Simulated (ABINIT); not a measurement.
# CsMgF3 (Pm-3m): a self-consistent loop beyond G0W0, cycle by cycle, part 2 of 3

Wanted: G0W0 and self-consistent gaps of CsMgF3 (Pm-3m), with the cost of the cycles.

ABINIT 10.8.3; LDA and many-body steps on it, plane waves. Known limits of the many-body steps: not at the basis limit; no spin-orbit coupling; coarse k mesh.

So far. Step 7 (evGW0, cycle 3): Against the cycle before, the gap moves by −0.002 eV.

## (8) Screening, 2×2×2 mesh, 70 bands, screening to 106.1 eV

This step: RPA screening on LDA, plane waves, norm-conserving pseudopotentials.

Input file run.abi:

```
acell 3*1.0 Angstrom
rprim 
  4.252307000000 0.000000000000 0.000000000000
  0.000000000000 4.252307000000 0.000000000000
  0.000000000000 0.000000000000 4.252307000000
ntypat 3
znucl 55 12 9
natom 5
typat 1 2 3 3 3
xred 
  0.000000000000 0.000000000000 0.000000000000
  0.500000000000 0.500000000000 0.500000000000
  0.000000000000 0.500000000000 0.500000000000
  0.500000000000 0.000000000000 0.500000000000
  0.500000000000 0.500000000000 0.000000000000
pp_dirpath "pseudos"
pseudos "Cs.upf, Mg.upf, F.upf"
ecut 38
ngkpt 2 2 2
nshiftk 1
shiftk 0 0 0
kptopt 1
chksymbreak 0
istwfk *1
occopt 1
irdwfk 1
optdriver 3
nband 70
ecuteps 3.9
inclvkb 2
awtr 1
symchi 1
gwcalctyp 10
mbpt_sciss 4.437 eV
nqptdm 1
qptdm 
  0 0 0
indata_prefix "in"
outdata_prefix "out"
tmpdata_prefix "tmp"
```

Launch:

```
$ OMP_NUM_THREADS=1 mpirun -n 4 abinit run.abi > log
```

The log of the run:

```text
.Version 10.8.3 of ABINIT. v10.8.2 released Aug 2026.

 Symmetries : space group Pm -3 m (#221); Bravais cP (primitive cubic)
[... echo of the input left out ...]
== DATASET  1 ==================================================================
-   mpi_nproc: 4, omp_nthreads: 1 (-1 if OMP is not activated)

--- !DatasetInfo
iteration_state: {dtset: 1, }
dimensions: {natom: 5, nkpt: 4, mband: 70, nsppol: 1, nspinor: 1, nspden: 1, mpw: 5846, }
cutoff_energies: {ecut:  38.0, pawecutdg:  -1.0, }
electrons: {nelect:   4.00000000E+01, charge:   0.00000000E+00, occopt:   1.00000000E+00, tsmear:   1.00000000E-02, }

 SCREENING: Calculation of the susceptibility and dielectric matrices

 Based on a program developped by R.W. Godby, V. Olevano, G. Onida, and L. Reining.
 Incorporated in ABINIT by V. Olevano, G.-M. Rignanese, and M. Torrent.
.Using double precision arithmetic ; gwpc =  8

[... cell and pseudopotentials left out ...]
--------------------------------------------------------------------------------

 ==== K-mesh for the wavefunctions ====
 Number of points in the irreducible wedge :     4
[... list of points left out ...]
 Together with 48 symmetry operations and time-reversal symmetry
 yields     8 points in the full Brillouin Zone.

 ==== Q-mesh for the screening function ====
 Number of points in the irreducible wedge :     4
[... list of points left out ...]
 Together with 48 symmetry operations and time-reversal symmetry
 yields     8 points in the full Brillouin Zone.

 setmesh: FFT mesh size selected  =    30x   30x   30
          total number of points  =        27000

 vcoul_init : cutoff-mode = AUXILIARY_FUNCTION
 q-points for optical limit:   1
     1)      0.000010    0.000020    0.000030

 Dielectric matrix will be calculated only for some
 selected q points provided by the user through the input variables
 nqptdm and qptdm

- screening: taking advantage of time-reversal symmetry
- Maximum band index for partially occupied states nbvw = 20
- Remaining bands to be divided among processors   nbcw = 50
- Number of bands treated by each node ~12

 rdqps: reading QP wavefunctions of the previous step
        looking for file in_QPS
 file not found, 1st iteration initialized with KS eigenelements

 screening : performing a first self-consistency
 update of the energies in W by a scissor operator
 applying a scissor operator of [eV] :   4.437

 Number of electrons calculated from density =   40.0000; Expected =   40.0000
 average of density, n =  0.077088
 r_s =    1.4576
 omega_plasma =   26.7825 [eV]

 calculating chi0 at frequencies [eV] :
  1    0.000000E+00    0.000000E+00
  2    0.000000E+00    2.678245E+01

--------------------------------------------------------------------------------
  q-point number  1        q = ( 0.000000, 0.000000, 0.000000) [r.l.u.]
--------------------------------------------------------------------------------
[... chi0 elements left out ...]
 For q-point:  0.000010 0.000020 0.000030
  dielectric constant =   2.1061
  dielectric constant without local fields =   2.2673

  Average fulfillment of the sum rule on Im[epsilon] for q-point    1 :     40.43  [%]
[... wings left out ...]
== END DATASET(S) ==============================================================
================================================================================

 -outvars: echo values of variables after computation  --------
           etotal      0.0000000000E+00
            nband          70
             nkpt           4
          spgroup         221
 [... the other variables as echoed above ...]

 Calculation completed.
```

It took 12 s on 4 MPI ranks of Arm Neoverse N1, shared host; peak memory 0.74 GiB.

Numbers from this step:

* ε∞ with local fields, on this mesh, along the program's q direction: 2.106
* the same without local fields: 2.267
* plasma frequency: 26.78 eV
* plane waves in the screening matrix: 179

This screening uses the functional's bands under a rigid shift, the mean opening of the cycle before.

## (9) Screening, 2×2×2 mesh, 70 bands, screening to 106.1 eV

This step: RPA screening on LDA from quasiparticle energies, plane waves, norm-conserving pseudopotentials.

run.abi, as its differences from that of step 8:

```diff
@@ -32,7 +32,9 @@
 symchi 1
+irdqps 1
 gwcalctyp 10
-mbpt_sciss 4.437 eV
-nqptdm 1
+nqptdm 3
 qptdm 
-  0 0 0
+  0.5000000000 0.0000000000 0.0000000000
+  0.5000000000 0.5000000000 0.0000000000
+  0.5000000000 0.5000000000 0.5000000000
 indata_prefix "in"
```

Input file mrgscr.stdin:

```
2
merged
q0_SCR
out_SCR
1
```

Launch:

```
$ OMP_NUM_THREADS=1 mpirun -n 4 abinit run.abi > log; mrgscr < mrgscr.stdin
```

The log of the run:

```text
.Version 10.8.3 of ABINIT. v10.8.2 released Aug 2026.

 Symmetries : space group Pm -3 m (#221); Bravais cP (primitive cubic)
[... echo of the input left out ...]
== DATASET  1 ==================================================================
-   mpi_nproc: 4, omp_nthreads: 1 (-1 if OMP is not activated)

--- !DatasetInfo
iteration_state: {dtset: 1, }
dimensions: {natom: 5, nkpt: 4, mband: 70, nsppol: 1, nspinor: 1, nspden: 1, mpw: 5846, }
cutoff_energies: {ecut:  38.0, pawecutdg:  -1.0, }
[...]
q-point number  1        q = ( 0.500000, 0.000000, 0.000000) [r.l.u.]
--------------------------------------------------------------------------------
[... chi0 elements left out ...]
  Average fulfillment of the sum rule on Im[epsilon] for q-point    2 :     48.40  [%]

--------------------------------------------------------------------------------
  q-point number  2        q = ( 0.500000, 0.500000, 0.000000) [r.l.u.]
--------------------------------------------------------------------------------
[... chi0 elements left out ...]
  Average fulfillment of the sum rule on Im[epsilon] for q-point    3 :     45.36  [%]

 [... 1 further q-points ...]
```

It took 8.2 s on 4 MPI ranks; peak memory 0.58 GiB.

Numbers from this step:

```yaml
plasma_frequency: 26.78 eV
plane_waves_in_the_screening_matrix: 179
```

This screening reads the quasiparticle levels of the cycle before.

## (10) evGW, cycle 1

This step: evGW on LDA, plane waves, norm-conserving pseudopotentials.

run.abi, as its differences from that of step 9:

```diff
@@ -26,12 +26,10 @@
 irdwfk 1
-optdriver 3
+optdriver 4
 nband 70
-ecuteps 3.9
-inclvkb 2
-awtr 1
-symchi 1
-irdqps 1
 gwcalctyp 10
-nqptdm 3
-qptdm 
+ecutsigx 38
+symsigma 1
+nkptgw 4
+kptgw 
+  0.0000000000 0.0000000000 0.0000000000
   0.5000000000 0.0000000000 0.0000000000
@@ -39,2 +37,11 @@
   0.5000000000 0.5000000000 0.5000000000
+bdgw 
+  9 26
+  9 26
+  9 26
+  9 26
+ecuteps 3.9
+irdscr 1
+ppmodel 1
+irdqps 1
 indata_prefix "in"
```

Launch:

```
$ OMP_NUM_THREADS=1 mpirun -n 4 abinit run.abi > log
```

The log of the run:

```text
.Version 10.8.3 of ABINIT. v10.8.2 released Aug 2026.

 Symmetries : space group Pm -3 m (#221); Bravais cP (primitive cubic)
[... echo of the input left out ...]
== DATASET  1 ==================================================================
-   mpi_nproc: 4, omp_nthreads: 1 (-1 if OMP is not activated)

--- !DatasetInfo
iteration_state: {dtset: 1, }
dimensions: {natom: 5, nkpt: 4, mband: 70, nsppol: 1, nspinor: 1, nspden: 1, mpw: 5846, }
cutoff_energies: {ecut:  38.0, pawecutdg:  -1.0, }
[...]
.  kptgw no:  2; Maximum DeltaE = (   0.286  -0.000) for band index:  8
.  kptgw no:  3; Maximum DeltaE = (   0.300  -0.000) for band index:  6
.  kptgw no:  4; Maximum DeltaE = (   0.279   0.000) for band index:  4

== END DATASET(S) ==============================================================
================================================================================

 -outvars: echo values of variables after computation  --------
           etotal      0.0000000000E+00
            nband          70
             nkpt           4
          spgroup         221
 [... the other variables as echoed above ...]

 Calculation completed.
```

Wall time 32 s (4 MPI ranks); peak memory 1.1 GiB; 2.2 min of CPU time.

Numbers from this step:

```
quasiparticle gap on the mesh                         : 11.52 eV
gap of the density functional on the mesh             : 6.388 eV
k of the valence top                                  : 0, 0, 0
k of the conduction bottom                            : 0, 0, 0
least direct quasiparticle gap on the computed points : 11.52 eV
```

Against G0W0 in ABINIT (2×2×2 mesh, 70 bands, screening to 106.1 eV, Godby-Needs plasmon pole), the gap moves by +1.317 eV.

## (11) Screening, 2×2×2 mesh, 70 bands, screening to 106.1 eV

This step: RPA screening on LDA, plane waves, norm-conserving pseudopotentials.

run.abi, as its differences from that of step 10:

```diff
@@ -26,22 +26,13 @@
 irdwfk 1
-optdriver 4
+optdriver 3
 nband 70
+ecuteps 3.9
+inclvkb 2
+awtr 1
+symchi 1
 gwcalctyp 10
-ecutsigx 38
-symsigma 1
-nkptgw 4
-kptgw 
-  0.0000000000 0.0000000000 0.0000000000
-  0.5000000000 0.0000000000 0.0000000000
-  0.5000000000 0.5000000000 0.0000000000
-  0.5000000000 0.5000000000 0.5000000000
-bdgw 
-  9 26
-  9 26
-  9 26
-  9 26
-ecuteps 3.9
-irdscr 1
-ppmodel 1
-irdqps 1
+mbpt_sciss 5.216 eV
+nqptdm 1
+qptdm 
+  0 0 0
 indata_prefix "in"
```

The log of the run:

```text
.Version 10.8.3 of ABINIT. v10.8.2 released Aug 2026.

 Symmetries : space group Pm -3 m (#221); Bravais cP (primitive cubic)
[... echo of the input left out ...]
== DATASET  1 ==================================================================
-   mpi_nproc: 4, omp_nthreads: 1 (-1 if OMP is not activated)

--- !DatasetInfo
iteration_state: {dtset: 1, }
dimensions: {natom: 5, nkpt: 4, mband: 70, nsppol: 1, nspinor: 1, nspden: 1, mpw: 5846, }
cutoff_energies: {ecut:  38.0, pawecutdg:  -1.0, }
[...]
[... chi0 elements left out ...]
 For q-point:  0.000010 0.000020 0.000030
  dielectric constant =   2.0619
  dielectric constant without local fields =   2.2130

  Average fulfillment of the sum rule on Im[epsilon] for q-point    1 :     41.50  [%]
[... wings left out ...]
== END DATASET(S) ==============================================================
================================================================================

 -outvars: echo values of variables after computation  --------
           etotal      0.0000000000E+00
            nband          70
             nkpt           4
          spgroup         221
 [... the other variables as echoed above ...]

 Calculation completed.
```

Elapsed: 14 s, on 4 MPI ranks; peak memory 0.8 GiB; 55 s of CPU time.

This step gave:

```
ε∞ with local fields, on this mesh, along the program's q direction : 2.062
the same without local fields                                       : 2.213
plasma frequency                                                    : 26.78 eV
plane waves in the screening matrix                                 : 179
```

This screening uses the functional's bands under a rigid shift, the mean opening of the cycle before.

## (12) Screening, 2×2×2 mesh, 70 bands, screening to 106.1 eV

This step: RPA screening on LDA from quasiparticle energies, plane waves, norm-conserving pseudopotentials.

run.abi, as its differences from that of step 11:

```diff
@@ -32,7 +32,9 @@
 symchi 1
+irdqps 1
 gwcalctyp 10
-mbpt_sciss 5.216 eV
-nqptdm 1
+nqptdm 3
 qptdm 
-  0 0 0
+  0.5000000000 0.0000000000 0.0000000000
+  0.5000000000 0.5000000000 0.0000000000
+  0.5000000000 0.5000000000 0.5000000000
 indata_prefix "in"
```

mrgscr.stdin is that of step 9.

Launch:

```
$ OMP_NUM_THREADS=1 mpirun -n 4 abinit run.abi > log; mrgscr < mrgscr.stdin
```

The log of the run:

```text
.Version 10.8.3 of ABINIT. v10.8.2 released Aug 2026.

 Symmetries : space group Pm -3 m (#221); Bravais cP (primitive cubic)
[... echo of the input left out ...]
== DATASET  1 ==================================================================
-   mpi_nproc: 4, omp_nthreads: 1 (-1 if OMP is not activated)

--- !DatasetInfo
iteration_state: {dtset: 1, }
dimensions: {natom: 5, nkpt: 4, mband: 70, nsppol: 1, nspinor: 1, nspden: 1, mpw: 5846, }
cutoff_energies: {ecut:  38.0, pawecutdg:  -1.0, }
[...]
q-point number  1        q = ( 0.500000, 0.000000, 0.000000) [r.l.u.]
--------------------------------------------------------------------------------
[... chi0 elements left out ...]
  Average fulfillment of the sum rule on Im[epsilon] for q-point    2 :     49.45  [%]

--------------------------------------------------------------------------------
  q-point number  2        q = ( 0.500000, 0.500000, 0.000000) [r.l.u.]
--------------------------------------------------------------------------------
[... chi0 elements left out ...]
  Average fulfillment of the sum rule on Im[epsilon] for q-point    3 :     46.26  [%]

 [... 1 further q-points ...]
```

Wall time 9.8 s (4 MPI ranks); peak memory 0.58 GiB; 39 s of CPU time.

This step gave:

* plasma frequency: 26.78 eV
* plane waves in the screening matrix: 179

This screening reads the quasiparticle levels of the cycle before.

## (13) evGW, cycle 2

This step: evGW on LDA, plane waves, norm-conserving pseudopotentials.

run.abi, as its differences from that of step 12:

```diff
@@ -26,12 +26,10 @@
 irdwfk 1
-optdriver 3
+optdriver 4
 nband 70
-ecuteps 3.9
-inclvkb 2
-awtr 1
-symchi 1
-irdqps 1
 gwcalctyp 10
-nqptdm 3
-qptdm 
+ecutsigx 38
+symsigma 1
+nkptgw 4
+kptgw 
+  0.0000000000 0.0000000000 0.0000000000
   0.5000000000 0.0000000000 0.0000000000
@@ -39,2 +37,11 @@
   0.5000000000 0.5000000000 0.5000000000
+bdgw 
+  9 26
+  9 26
+  9 26
+  9 26
+ecuteps 3.9
+irdscr 1
+ppmodel 1
+irdqps 1
 indata_prefix "in"
```

Launch:

```
$ OMP_NUM_THREADS=1 mpirun -n 4 abinit run.abi > log
```

The log of the run:

```text
.Version 10.8.3 of ABINIT. v10.8.2 released Aug 2026.

 Symmetries : space group Pm -3 m (#221); Bravais cP (primitive cubic)
[... echo of the input left out ...]
== DATASET  1 ==================================================================
-   mpi_nproc: 4, omp_nthreads: 1 (-1 if OMP is not activated)

--- !DatasetInfo
iteration_state: {dtset: 1, }
dimensions: {natom: 5, nkpt: 4, mband: 70, nsppol: 1, nspinor: 1, nspden: 1, mpw: 5846, }
cutoff_energies: {ecut:  38.0, pawecutdg:  -1.0, }
[...]
.  kptgw no:  2; Maximum DeltaE = (   0.027  -0.000) for band index:  8
.  kptgw no:  3; Maximum DeltaE = (   0.022  -0.000) for band index:  6
.  kptgw no:  4; Maximum DeltaE = (   0.029   0.000) for band index:  7

== END DATASET(S) ==============================================================
================================================================================

 -outvars: echo values of variables after computation  --------
           etotal      0.0000000000E+00
            nband          70
             nkpt           4
          spgroup         221
 [... the other variables as echoed above ...]

 Calculation completed.
```

The job ended after 36 s (4 MPI ranks; peak memory 1.1 GiB; 2.4 min of CPU time).

This step gave:

```
quasiparticle gap on the mesh                         : 11.62 eV
gap of the density functional on the mesh             : 6.388 eV
k of the valence top                                  : 0, 0, 0
k of the conduction bottom                            : 0, 0, 0
least direct quasiparticle gap on the computed points : 11.62 eV
```

Against the cycle before, the gap moves by +0.100 eV.

## (14) Screening, 2×2×2 mesh, 70 bands, screening to 106.1 eV

This step: RPA screening on LDA, plane waves, norm-conserving pseudopotentials.

run.abi, as its differences from that of step 13:

```diff
@@ -26,22 +26,13 @@
 irdwfk 1
-optdriver 4
+optdriver 3
 nband 70
+ecuteps 3.9
+inclvkb 2
+awtr 1
+symchi 1
 gwcalctyp 10
-ecutsigx 38
-symsigma 1
-nkptgw 4
-kptgw 
-  0.0000000000 0.0000000000 0.0000000000
-  0.5000000000 0.0000000000 0.0000000000
-  0.5000000000 0.5000000000 0.0000000000
-  0.5000000000 0.5000000000 0.5000000000
-bdgw 
-  9 26
-  9 26
-  9 26
-  9 26
-ecuteps 3.9
-irdscr 1
-ppmodel 1
-irdqps 1
+mbpt_sciss 5.310 eV
+nqptdm 1
+qptdm 
+  0 0 0
 indata_prefix "in"
```

The log of the run:

```text
.Version 10.8.3 of ABINIT. v10.8.2 released Aug 2026.

 Symmetries : space group Pm -3 m (#221); Bravais cP (primitive cubic)
[... echo of the input left out ...]
== DATASET  1 ==================================================================
-   mpi_nproc: 4, omp_nthreads: 1 (-1 if OMP is not activated)

--- !DatasetInfo
iteration_state: {dtset: 1, }
dimensions: {natom: 5, nkpt: 4, mband: 70, nsppol: 1, nspinor: 1, nspden: 1, mpw: 5846, }
cutoff_energies: {ecut:  38.0, pawecutdg:  -1.0, }
[...]
[... chi0 elements left out ...]
 For q-point:  0.000010 0.000020 0.000030
  dielectric constant =   2.0569
  dielectric constant without local fields =   2.2068

  Average fulfillment of the sum rule on Im[epsilon] for q-point    1 :     41.62  [%]
[... wings left out ...]
== END DATASET(S) ==============================================================
================================================================================

 -outvars: echo values of variables after computation  --------
           etotal      0.0000000000E+00
            nband          70
             nkpt           4
          spgroup         221
 [... the other variables as echoed above ...]

 Calculation completed.
```

Wall time 17 s (4 MPI ranks); peak memory 0.8 GiB; 68 s of CPU time.

This step gave:

- ε∞ with local fields, on this mesh, along the program's q direction: 2.057
- the same without local fields: 2.207
- plasma frequency: 26.78 eV
- plane waves in the screening matrix: 179

This screening uses the functional's bands under a rigid shift, the mean opening of the cycle before.

## (15) Screening, 2×2×2 mesh, 70 bands, screening to 106.1 eV

This step: RPA screening on LDA from quasiparticle energies, plane waves, norm-conserving pseudopotentials.

run.abi, as its differences from that of step 14:

```diff
@@ -32,7 +32,9 @@
 symchi 1
+irdqps 1
 gwcalctyp 10
-mbpt_sciss 5.310 eV
-nqptdm 1
+nqptdm 3
 qptdm 
-  0 0 0
+  0.5000000000 0.0000000000 0.0000000000
+  0.5000000000 0.5000000000 0.0000000000
+  0.5000000000 0.5000000000 0.5000000000
 indata_prefix "in"
```

mrgscr.stdin is that of step 12.

Launch:

```
$ OMP_NUM_THREADS=1 mpirun -n 4 abinit run.abi > log; mrgscr < mrgscr.stdin
```

The log of the run:

```text
.Version 10.8.3 of ABINIT. v10.8.2 released Aug 2026.

 Symmetries : space group Pm -3 m (#221); Bravais cP (primitive cubic)
[... echo of the input left out ...]
== DATASET  1 ==================================================================
-   mpi_nproc: 4, omp_nthreads: 1 (-1 if OMP is not activated)

--- !DatasetInfo
iteration_state: {dtset: 1, }
dimensions: {natom: 5, nkpt: 4, mband: 70, nsppol: 1, nspinor: 1, nspden: 1, mpw: 5846, }
cutoff_energies: {ecut:  38.0, pawecutdg:  -1.0, }
[...]
q-point number  1        q = ( 0.500000, 0.000000, 0.000000) [r.l.u.]
--------------------------------------------------------------------------------
[... chi0 elements left out ...]
  Average fulfillment of the sum rule on Im[epsilon] for q-point    2 :     49.57  [%]

--------------------------------------------------------------------------------
  q-point number  2        q = ( 0.500000, 0.500000, 0.000000) [r.l.u.]
--------------------------------------------------------------------------------
[... chi0 elements left out ...]
  Average fulfillment of the sum rule on Im[epsilon] for q-point    3 :     46.37  [%]

 [... 1 further q-points ...]
```

The job ended after 12 s (4 MPI ranks; peak memory 0.58 GiB; 48 s of CPU time).

Numbers from this step:

```
plasma frequency                    : 26.78 eV
plane waves in the screening matrix : 179
```

This screening reads the quasiparticle levels of the cycle before.

[end of part 2 of 3]

[Paths, hosts, dates, memory and timing lines, banners, echoed tables and standing remarks are left out of the program output.]

[Logs are printed without paths, hosts, clocks, repeated set-up lines and the standing remarks that a program may print on its own settings, such as how far it seeks lower states.]

[Runs of the session that timed out or met a known fault of the program may be left out.]

[Hosts, paths, dates, database ids (printed as entryN), source tags and the programs' standing remarks are cut or masked in the printed files.]

[G0W0 gaps are taken among the corrected bands and points alone; a level outside them can change the order at an edge.]

[Where the unnamed code stands beside ABINIT at settings called matched, ABINIT's density can come from a denser mesh and the files from another edition; pairs whose starting gaps differed by over 0.03 eV were left out, so agreement reads better than it is.]
